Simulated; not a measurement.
# Scatterers in a linear Cu chain, part 3 of 5

Wanted: T(E), conductance and thermopower of the chain with each of a few defects.

DFT PBEsol, plane waves, PAW; relaxation of a chain's period (the session's first sound run).

So far, channels at the energy nearest the Fermi level, one spin: step 3 (bands of the perfect wire) 1.

### 5. Transmission between the leads, 14 atoms, defect O placed at the side, top site

This step: DFT PBEsol, plane waves, PAW; transmission of a junction in a chain.

The cell is now read as a scatterer between two semi-infinite leads, named by two sites one period apart. The scattering states in its self-consistent potential are matched to the leads' states at each energy. One point across is taken, as for a wire in vacuum.

input.yaml

```yaml
crystal:
  lattice:
    - [7.5, 0.0, 0.0]
    - [0.0, 7.5, 0.0]
    - [0.0, 0.0, 29.3187990277]
  atoms:
    - { symbol: Cu, position: [0.5, 0.5, 1.0e-10] }
    - { symbol: Cu, position: [0.5, 0.5, 0.0769230771] }
    - { symbol: Cu, position: [0.5, 0.5, 0.1538461541] }
    - { symbol: Cu, position: [0.5, 0.5, 0.2307692311] }
    - { symbol: Cu, position: [0.5, 0.4433565547, 0.3161086512] }
    - { symbol: Cu, position: [0.5, 0.5074443394, 0.3964683764] }
    - { symbol: Cu, position: [0.5, 0.3021493101, 0.4608006701] }
    - { symbol: Cu, position: [0.5, 0.5154502554, 0.5230417878] }
    - { symbol: Cu, position: [0.5, 0.4462401044, 0.6028870221] }
    - { symbol: Cu, position: [0.5, 0.5143356444, 0.6850068725] }
    - { symbol: Cu, position: [0.5, 0.5, 0.7692307691] }
    - { symbol: Cu, position: [0.5, 0.5, 0.8461538461] }
    - { symbol: Cu, position: [0.5, 0.5, 0.9230769231] }
    - { symbol: O, position: [0.5, 0.5399936504, 0.4596491529] }
kpoints:
  mp_grid: { grid: [1, 1, 5] }
scf:
  occupations: { method: fermi_dirac, width: 0.05 }
hamiltonian:
  xc: pbesol
output:
  transmission:
    e_range: [-2, 2]
    de: 0.035
    kmesh: [1, 1]
    reduced_basis: true
    leads: [[12, 0]]
  dos: { projected: true, e_range: [-4, 3] }
  write_potential: true
  write_density: true
  volumetric_format: npy
  elf: true
```

Command:

```
$ dft run input.yaml --threads 4 --pin off --max-ram 8192MiB --backend cpu --events-out ev --progress --plain --runs-dir out
```

Numbers of over 12 decimals in the logs are rounded to 6 here.

Output:

```text
[...]
Crystal: 14 atoms, lattice volume = 1649.182 Å³
Basis set: ecut = 420 eV, 32305 PW (Γ)
Bands: 152, of which v1, the nominal top of the filled ones, is band 127 counted from 1 (126 counted from 0)
Symmetry: 2 space group operations
[...]
k-points: 3 of 5 (time reversal used)
[...]
SCF iter   1: F=—  HF=-86183.810078 eV  |F-HF|=—  |Δ(HF+E_count)|=         —  Δρ=7.60e-3  dr2=1.88e0  ethr=1.77e-3  ⟨swp⟩=7.7  Hψ=2006  notcnv=0  defer=11
[...]
SCF iter  19: F=-86183.727036 eV  HF=-86183.727036 eV  |F-HF|=9.14e-9  |Δ(HF+E_count)|=   3.13e-7  Δρ=1.58e-6  dr2=5.10e-8  ethr=3.95e-11  ⟨swp⟩=10.7  Hψ=1527  notcnv=0
SCF 1 converged in 19 iterations: F = -86183.727036 eV  dr2 = 5.10e-8
[...]
transmission: 37 of 222 steps passed
transmission: 74 of 222 steps passed
[...]
transmission: 222 of 222 steps passed
WARN: The output density's exchange-correlation potential varies sharply where the density is thin. Do not read a vacuum level from v_tot or v_xc, or from such a field of the output density. On a cell that repeats whose density bears no net charge and no dipole along the vacuum's axis use v_es (v_loc + v_h of the components); under efield.dipole_correction with no amplitude use v_es + v_field, which holds any externa [...]
SCF converged after 19 iterations
Free energy (F): -86183.727036 eV
[...]
Internal energy: -86183.561408 eV  (E = F + TS)
E sigma→0 (E₀):  -86183.644222 eV
Entropy (-TS):   -0.165628 eV (-11.831 meV/atom)
Fermi energy:    -3.189714 eV
[...]
--- Band table (eV) ---
  k-point 0: bands = [... 123 lower, -3.3217, -3.3060, -3.2960, -3.2590, -2.9391, -2.1574, -1.9906, -1.2047, ... 21 higher]
  k-point 1: bands = [... 123 lower, -3.3409, -3.3064, -3.2842, -3.2664, -2.9084, -2.2795, -1.8572, -1.2423, ... 21 higher]
  k-point 2: bands = [... 123 lower, -3.3518, -3.3057, -3.2748, -3.2743, -2.8514, -2.4050, -1.7021, -1.3242, ... 21 higher]
--- Transmission ---
  basis      : 497 plane waves across, 37 finite elements along
  points     : 1, standing for a mesh of 1 x 1
[...]
crystal 0  : Cu1, at the sites [12, 0], period 2.2553 Å, over 15.79 Å; its Hamiltonian steps by up to 23.4 meV
[...]
filled         : 35.9 meV over the level at which it is neutral
    channels       : 1.000000e0 a spin
[...]
junction   : crystal 0 to crystal 0, 0.43 to 27.49 Å
    transmission   : 3.184007e-2 a spin
    error estimate : 9.160699e-6 a spin from the reduction of the transverse basis, at the most 8.417294e-3 at -0.460000 eV
    conductance    : 8.2144e12 S/m² at 300 K (6.2568e12 on every other energy)
    error estimate : 23.8 % from the energy spacing and 0.0 % from band edges of the leads and from resonances (wavevectors taken as independent; lower de), 0.1 % from the reduction of the transverse basis, 98.8 % from the steps of its leads' Hamiltonians or their offsets (lay more layers), 105.2 % from the distance to neutral
    resistance     : 1.1544e-1 Ω µm² beyond half of each lead's own
```

The job ended after 93 s (4 threads of Arm Neoverse V1, shared host; peak memory 3.2 GiB).

This step gave:

```yaml
energy_at_zero_smearing: -86183.6442 eV
transmission_at_the_energy_nearest_the_fermi_level_one_spin: 0.03184
step_of_the_lead_s_hamiltonian: 23.4 meV
conductance_of_the_junction: 0.05964 G₀
```

The transmission, one spin by energy, zero at the Fermi level:

| energy (eV) | transmission, one spin |
| --- | --- |
| -2.000 | 0.715 |
| -1.895 | 0.751 |
| -1.790 | 0.797 |
| -1.685 | 0.870 |
| -1.615 | 0.891 |
| -1.580 | 1.00 |
| -1.510 | 0.846 |
| -1.405 | 0.306 |
| -1.300 | 0.136 |
| -1.195 | 0.267 |
| -1.090 | 1.10 |
| -1.055 | 1.33 |
| -0.985 | 1.04 |
| -0.915 | 1.50 |
| -0.880 | 2.53 |
| -0.810 | 2.22 |
| -0.705 | 2.18 |
| -0.600 | 2.07 |
| -0.495 | 2.13 |
| -0.390 | 1.85 |
| -0.285 | 1.22 |
| -0.215 | 1.17 |
| -0.110 | 0.597 |
| -0.005 | 0.0318 |
| 0.100 | 0.0528 |
| 0.205 | 0.0747 |
| 0.310 | 0.0984 |
| 0.415 | 0.125 |
| 0.485 | 0.146 |
| 0.590 | 0.184 |
| 0.695 | 0.234 |
| 0.800 | 0.304 |
| 0.905 | 0.404 |
| 1.010 | 0.547 |
| 1.115 | 0.737 |
| 1.185 | 0.871 |
| 1.290 | 0.997 |
| 1.395 | 0.919 |
| 1.500 | 0.688 |
| 1.605 | 0.455 |
| 1.710 | 0.285 |
| 1.815 | 0.173 |
| 1.885 | 0.121 |

The open channels of the lead, one spin by energy, zero at the Fermi level:

| energy (eV) | open channels of the lead, one spin |
| --- | --- |
| -2.000 | 1 |
| -1.790 | 3 |
| -1.615 | 3 |
| -1.405 | 3 |
| -1.195 | 3 |
| -0.985 | 4 |
| -0.810 | 6 |
| -0.600 | 6 |
| -0.390 | 4 |
| -0.215 | 4 |
| -0.005 | 1 |
| 0.205 | 1 |
| 0.415 | 1 |
| 0.590 | 1 |
| 0.800 | 1 |
| 1.010 | 1 |
| 1.185 | 1 |
| 1.395 | 1 |
| 1.605 | 1 |
| 1.815 | 1 |

Projected DOS an atom over height of the atomic layer and energy from the Fermi level. Layers: Cu Cu Cu Cu Cu Cu CuO Cu Cu Cu Cu Cu Cu (hydrogen named only where alone); broadened by a Gaussian of 0.15 eV, since few k-points sample the long cell.

Ten even steps from '_' (0.0 states/eV) to '@' (12.9 states/eV), each cell a mean:
```
__________________________
__________________________
__________________________
__________________________
__________________________
__________________________
::::--::::..__..::::--::::
==--****%%..__..######====
##**##%%@@::__::@@@@%%**##
**##++++==++..++++++==##**
::--::--::##..##::--::::--
::..::::..++..++::..::::..
..::::....::----..__..--::
::::..____..::..______..::
____________..____________
__________......__________
____________..____________
__________________________
__________________________
__________________________
____________..____________
____________..____________
```
Columns: height of the atomic layer (Å) from 2.9e-9 to 27.1 (not evenly spaced); rows upwards: energy from the Fermi level (eV) from -3.98 to 1.47.

Valence density in the cb plane at fractional x = 0.500, with atoms of Cu and O within 0.2 Å of it. It is the smooth field of the valence electrons, not physical close to the nuclei.

Values in e/Å³, 11 rows by 16 columns, each cell a mean:
```
 0  0  0  0  0  0  0  0  0  0  0  0  0  0  0  0
 0  0  0  0  0  0  0  0  0  0  0  0  0  0  0  0
 0  0  0  0  0  0  0  0  0  0  0  0  0  0  0  0
 0  0  0  0  0  0  0  0  0  0  0  0  0  0  0  0
 5  1  6  0  0  0  2  7  2  3  7  5  0  1  0 10
24  2 27  1 12  8  4 23  2  2 15 10  3 17  1 23
 2  0  2  0 11  7  0  1  1  2  1  1  3 14  0  1
 0  0  0  0  0  0  0  0  9 21  0  0  0  0  0  0
 0  0  0  0  0  0  0  0  1  3  0  0  0  0  0  0
 0  0  0  0  0  0  0  0  0  0  0  0  0  0  0  0
 0  0  0  0  0  0  0  0  0  0  0  0  0  0  0  0
```
Columns run along c (16.0 Å, from fractional 0.16 to 0.70 of the cell), rows up along b (7.5 Å). Atoms in or near the plane, at fractional coordinates: Cu at (0.23, 0.50), Cu at (0.32, 0.44), Cu at (0.40, 0.51), Cu at (0.46, 0.30), Cu at (0.52, 0.52), Cu at (0.60, 0.45), Cu at (0.69, 0.51), O at (0.46, 0.54).

ELF in the cb plane at fractional x = 0.500, with atoms of Cu and O within 0.2 Å of it. It is the smooth field of the valence electrons, not physical close to the nuclei.

Values, 11 rows by 16 columns, each cell a mean:
```
0.01 0.01 0.01 0.00 0.01 0.01 0.01 0.00 0.00 0.00 0.00 0.01 0.01 0.01 0.01 0.01
0.06 0.05 0.05 0.02 0.03 0.04 0.03 0.03 0.01 0.00 0.03 0.04 0.03 0.03 0.03 0.06
0.17 0.15 0.13 0.09 0.11 0.13 0.10 0.08 0.07 0.08 0.08 0.10 0.12 0.12 0.11 0.14
0.20 0.23 0.17 0.17 0.23 0.26 0.16 0.14 0.38 0.47 0.14 0.14 0.25 0.24 0.19 0.17
0.28 0.21 0.30 0.19 0.22 0.26 0.21 0.30 0.57 0.65 0.29 0.25 0.27 0.21 0.21 0.36
0.54 0.21 0.61 0.19 0.37 0.33 0.26 0.53 0.49 0.57 0.40 0.34 0.27 0.46 0.20 0.55
0.22 0.22 0.22 0.18 0.34 0.29 0.22 0.22 0.21 0.24 0.21 0.22 0.23 0.40 0.18 0.20
0.21 0.23 0.18 0.17 0.17 0.18 0.23 0.27 0.34 0.51 0.25 0.24 0.17 0.18 0.16 0.18
0.13 0.12 0.11 0.09 0.18 0.18 0.12 0.19 0.17 0.19 0.18 0.13 0.15 0.19 0.10 0.09
0.04 0.03 0.03 0.03 0.10 0.09 0.04 0.08 0.04 0.03 0.08 0.04 0.06 0.10 0.04 0.02
0.01 0.01 0.01 0.01 0.03 0.02 0.01 0.02 0.01 0.01 0.02 0.01 0.01 0.03 0.01 0.01
```
Columns run along c (16.0 Å, from fractional 0.16 to 0.70 of the cell), rows up along b (7.5 Å). Atoms in or near the plane, at fractional coordinates: Cu at (0.23, 0.50), Cu at (0.32, 0.44), Cu at (0.40, 0.51), Cu at (0.46, 0.30), Cu at (0.52, 0.52), Cu at (0.60, 0.45), Cu at (0.69, 0.51), O at (0.46, 0.54).

Electrostatic potential energy in the cb plane at fractional x = 0.500, with atoms of Cu and O within 0.2 Å of it. With pseudopotentials it is smooth inside the atoms' cores, unlike the true potential.

Ten even steps from '0' (-55 eV) to '9' (2 eV), each cell a mean:
```
99999999999999999999999999999999999999999999
99999999999999999999999999999999999999999999
99999999999999999999999999999999999999999999
99999999999999999999999999999999999999999999
99999999999999999999999999999999999999999999
99999999999999999999999999999999999999999999
99999999999999999999999999999889999999999988
67899767899999999975579855897547899999999755
12687311589987799830047510473002799767998300
00486000389731368710016500472001686212787200
00586100488500048730037855784003784000588400
35798634798500058874578865787657985000589755
88999988999742479998898410379999997434899999
99999999999988899999997200169999999888999999
99999999999999999999998300279999999999999999
99999999999999999999998633689999999999999999
99999999999999999999999887899999999999999999
99999999999999999999999999999999999999999999
99999999999999999999999999999999999999999999
99999999999999999999999999999999999999999999
```
Columns run along c (16.0 Å, from fractional 0.16 to 0.70 of the cell; values clipped at the 3rd and 97th percentile), rows up along b (7.5 Å). Atoms in or near the plane, at fractional coordinates: Cu at (0.23, 0.50), Cu at (0.32, 0.44), Cu at (0.40, 0.51), Cu at (0.46, 0.30), Cu at (0.52, 0.52), Cu at (0.60, 0.45), Cu at (0.69, 0.51), O at (0.46, 0.54).

By hand: the program gives 8.2144 × 10^12 S/m² over the cell's cross-section of 56.25 Å² = 5.625 × 10^-19 m², so one cell conducts 4.621 × 10^-6 S. Divided by G0 = 2e²/h = 7.748 × 10^-5 S this is 0.0596 G0, a resistance of 216 kΩ.

The conductance is 0.0596 G₀, with 1 channel a spin open in the lead; the transmission at the nearest energy alone would give 0.0318 G₀, so T(E) varies within the thermal window. The lead's Hamiltonian steps by 23.4 meV, which the program lets pass, though it counts in the error estimate. The largest term of the program's error estimate is 105 %.

### 6. Relaxing the junction, spin none, defect H set into the chain

This step: DFT PBEsol, plane waves, PAW; relaxation of a junction in a chain, ends held.

System of this step: linear Cu chain, H set into the chain. The cell holds 14 atoms: 13 Cu and 1 H. Its edges and angles: a = 7.500 Å, b = 7.500 Å, c = 29.961 Å, α = 90.0°, β = 90.0°, γ = 90.0°. Regions: held atoms, 7 atoms (7 Cu); free atoms, 7 atoms (6 Cu and 1 H). Vacuum lies along a and b. The structure's axis is c.

7 atoms at the defect are free to relax, while 7 stay where the perfect chain has them, so that the ends still repeat as a lead.

input.yaml

```yaml
crystal:
  lattice:
    - [7.5, 0.0, 0.0]
    - [0.0, 7.5, 0.0]
    - [0.0, 0.0, 29.9605990277]
  atoms:
    - { symbol: Cu, position: [0.5, 0.5, 0.0] }
    - { symbol: Cu, position: [0.5, 0.5, 0.075275272] }
    - { symbol: Cu, position: [0.5, 0.5, 0.150550543] }
    - { symbol: Cu, position: [0.5, 0.5, 0.225825815] }
    - { symbol: Cu, position: [0.5, 0.5, 0.301101087] }
    - { symbol: Cu, position: [0.5, 0.5, 0.376376359] }
    - { symbol: Cu, position: [0.5, 0.5, 0.45165163] }
    - { symbol: Cu, position: [0.5, 0.5, 0.54834837] }
    - { symbol: Cu, position: [0.5, 0.5, 0.623623641] }
    - { symbol: Cu, position: [0.5, 0.5, 0.698898913] }
    - { symbol: Cu, position: [0.5, 0.5, 0.774174185] }
    - { symbol: Cu, position: [0.5, 0.5, 0.849449457] }
    - { symbol: Cu, position: [0.5, 0.5, 0.924724728] }
    - { symbol: H, position: [0.5, 0.5, 0.503336178] }
kpoints:
  mp_grid: { grid: [1, 1, 3] }
scf:
  occupations: { method: fermi_dirac, width: 0.05 }
hamiltonian:
  xc: pbesol
relax:
  constraints: [{ sites: [0, 1, 2, 3, 10, 11, 12] }]
  f_tol: 0.03
  max_steps: 40
```

Output:

```text
[...]
Crystal: 14 atoms, lattice volume = 1685.284 Å³
Basis set: ecut = 420 eV, 32925 PW (Γ), exchange–correlation on 108×108×432 points (8 copies of the dense FFT grid, shifted against one another)
Bands: 149, of which v1, the nominal top of the filled ones, is band 124 counted from 1 (123 counted from 0)
Symmetry: 8 space group operations
[...]
k-points: 2 of 3 (time reversal used)
[...]
SCF iter   1: F=—  HF=-85638.803120 eV  |F-HF|=—  |Δ(HF+E_count)|=         —  Δρ=7.02e-3  dr2=1.54e0  ethr=1.77e-3  ⟨swp⟩=7.0  Hψ=1252  notcnv=0  defer=3
[...]
SCF iter  13: F=-85638.740030 eV  HF=-85638.740041 eV  |F-HF|=1.03e-5  |Δ(HF+E_count)|=   4.82e-6  Δρ=2.97e-5  dr2=1.49e-5  ethr=9.07e-9  ⟨swp⟩=3.5  Hψ=774  notcnv=0
SCF 1 converged in 13 iterations: F = -85638.740030 eV  dr2 = 1.49e-5
[...]
relax step   1: F+E_penalty+E_count = -85638.74003022 eV  Δ(F+E_penalty+E_count) = +0.000e0 eV  max|allowed force component| = 2.791e0 eV/Å  Δτ_max = 0.0000 Å  (13 SCF iters, dr2 threshold 2.25e-5 eV, accepted)
[...]
SCF iter   6: F=-85638.851623 eV  HF=-85638.851651 eV  |F-HF|=2.80e-5  |Δ(HF+E_count)|=   5.21e-6  Δρ=3.75e-5  dr2=3.75e-5  ethr=4.03e-8  ⟨swp⟩=3.0  Hψ=799  notcnv=0
SCF 2 converged in 6 iterations: F = -85638.851623 eV  dr2 = 3.75e-5
relax step   2: F+E_penalty+E_count = -85638.85162330 eV  Δ(F+E_penalty+E_count) = -1.116e-1 eV  max|allowed force component| = 1.503e0 eV/Å  Δτ_max = 0.0436 Å  (6 SCF iters, dr2 threshold 1.00e-4 eV, accepted)
SCF iter   1: F=—  HF=-85638.919529 eV  |F-HF|=—  |Δ(HF+E_count)|=         —  Δρ=1.51e-3  dr2=2.95e-2  ethr=1.34e-4  ⟨swp⟩=5.5  Hψ=850  notcnv=0  defer=30
[...]
SCF iter   7: F=-85638.912110 eV  HF=-85638.912127 eV  |F-HF|=1.70e-5  |Δ(HF+E_count)|=   2.33e-5  Δρ=4.54e-5  dr2=4.73e-5  ethr=4.03e-8  ⟨swp⟩=3.0  Hψ=929  notcnv=0
SCF 3 converged in 7 iterations: F = -85638.912110 eV  dr2 = 4.73e-5
[...]
relax step   3: F+E_penalty+E_count = -85638.91210963 eV  Δ(F+E_penalty+E_count) = -6.049e-2 eV  max|allowed force component| = 4.028e-2 eV/Å  Δτ_max = 0.0547 Å  (7 SCF iters, dr2 threshold 1.00e-4 eV, accepted)
[...]
relax step   4: F+E_penalty+E_count = -85638.91215250 eV  Δ(F+E_penalty+E_count) = -4.288e-5 eV  max|allowed force component| = 4.048e-2 eV/Å  Δτ_max = 0.0000 Å  (9 SCF iters, accepted)
SCF iter   1: F=—  HF=-85638.913004 eV  |F-HF|=—  |Δ(HF+E_count)|=         —  Δρ=1.48e-4  dr2=2.06e-4  ethr=2.13e-6  ⟨swp⟩=2.5  Hψ=533  notcnv=0  defer=30
[...]
SCF iter   8: F=-85638.912547 eV  HF=-85638.912547 eV  |F-HF|=3.05e-8  |Δ(HF+E_count)|=   1.71e-7  Δρ=1.94e-6  dr2=7.12e-8  ethr=4.03e-11  ⟨swp⟩=4.0  Hψ=917  notcnv=0
SCF 5 converged in 8 iterations: F = -85638.912547 eV  dr2 = 7.12e-8
relax step   5: F+E_penalty+E_count = -85638.91254693 eV  Δ(F+E_penalty+E_count) = -3.944e-4 eV  max|allowed force component| = 2.341e-3 eV/Å  Δτ_max = 0.0071 Å  (8 SCF iters, accepted)
SCF converged after 8 iterations
Free energy (F): -85638.912547 eV
[...]
Internal energy: -85638.730022 eV  (E = F + TS)
E sigma→0 (E₀):  -85638.821284 eV
Entropy (-TS):   -0.182525 eV (-13.038 meV/atom)
Fermi energy:    -3.324607 eV
[...]
--- Forces (eV/Å), atoms counted from 1 ---
  atom   1  Cu    -0.00000000     0.00000000    -0.00000056
  atom   2  Cu    -0.00000000     0.00000000     0.01686039
  atom   3  Cu     0.00000000     0.00000000    -0.03627034
  atom   4  Cu     0.00000000     0.00000000    -0.13588927
  atom   5  Cu     0.00000000     0.00000000     0.00061583
  atom   6  Cu     0.00000000     0.00000000    -0.00225518
  atom   7  Cu    -0.00000000     0.00000000     0.00219460
  atom   8  Cu     0.00000000     0.00000000    -0.00234078
  atom   9  Cu     0.00000000     0.00000000     0.00204151
  atom  10  Cu    -0.00000000     0.00000000    -0.00054428
  atom  11  Cu     0.00000000     0.00000000     0.13628406
  atom  12  Cu     0.00000000     0.00000000     0.03628220
  atom  13  Cu     0.00000000     0.00000000    -0.01686081
  atom  14  H      0.00000000     0.00000000    -0.00011511
  max |Σ_I F_I| component: 2.27e-6 eV/Å
--- Relaxed structure (5 steps of the walk, 5 accepted, 0 SCFs on fresh bases) ---
  F+E_penalty+E_count = -85638.91254693 eV   max|allowed force component| = 2.341e-3 eV/Å
  atoms:
    - { symbol: Cu, position: [0.5, 0.5, 0.0] }
    - { symbol: Cu, position: [0.5, 0.5, 0.075275272] }
    - { symbol: Cu, position: [0.5, 0.5, 0.150551] }
    - { symbol: Cu, position: [0.5, 0.5, 0.225826] }
    - { symbol: Cu, position: [0.5, 0.5, 0.300246] }
    - { symbol: Cu, position: [0.5, 0.5, 0.374985] }
    - { symbol: Cu, position: [0.5, 0.5, 0.449958] }
    - { symbol: Cu, position: [0.5, 0.5, 0.550047] }
    - { symbol: Cu, position: [0.5, 0.5, 0.625019] }
    - { symbol: Cu, position: [0.5, 0.5, 0.699756] }
    - { symbol: Cu, position: [0.5, 0.5, 0.774174185] }
    - { symbol: Cu, position: [0.5, 0.5, 0.849449457] }
    - { symbol: Cu, position: [0.5, 0.5, 0.924724728] }
    - { symbol: H, position: [0.5, 0.5, 0.500003] }
```

Run time: 75 s. Hardware: 4 threads; peak memory 2.3 GiB.

The steps of the relaxation:

| step | energy less that of the first step (eV) | largest force component (eV/Å) |
| --- | --- | --- |
| 1 | 0.0000 | 2.7914 |
| 2 | -0.1116 | 1.5035 |
| 3 | -0.1721 | 0.0403 |
| 4 | -0.1721 | 0.0405 |
| 5 | -0.1725 | 0.0023 |

Forces are held to the 8 operations that the run works with; a distortion that breaks them can't arise in this run.

The atoms that moved most (Å):

| atom | dx | dy | dz | length |
| --- | --- | --- | --- | --- |
| H14 | 0.000 | 0.000 | -0.100 | 0.100 |
| Cu8 | 0.000 | 0.000 | 0.051 | 0.051 |
| Cu7 | 0.000 | 0.000 | -0.051 | 0.051 |
| Cu9 | 0.000 | 0.000 | 0.042 | 0.042 |
| Cu6 | 0.000 | 0.000 | -0.042 | 0.042 |
| Cu10 | 0.000 | 0.000 | 0.026 | 0.026 |
| Cu5 | 0.000 | 0.000 | -0.026 | 0.026 |

Numbers from this step:

| Quantity | Value |
| --- | --- |
| energy at zero smearing | -85638.8213 eV |

The largest force component on a free atom ends at 0.002 eV/Å, under the limit of 0.03. H ends nearest to Cu at 1.50 Å and Cu at 1.50 Å.

[end of part 3 of 5]

[Logs are printed without paths, hosts, clocks, repeated set-up lines and the standing remarks that a program may print on its own settings, such as how far it seeks lower states.]

[Hosts, paths, dates, database ids (printed as entryN), source tags and the programs' standing remarks are cut or masked in the printed files.]
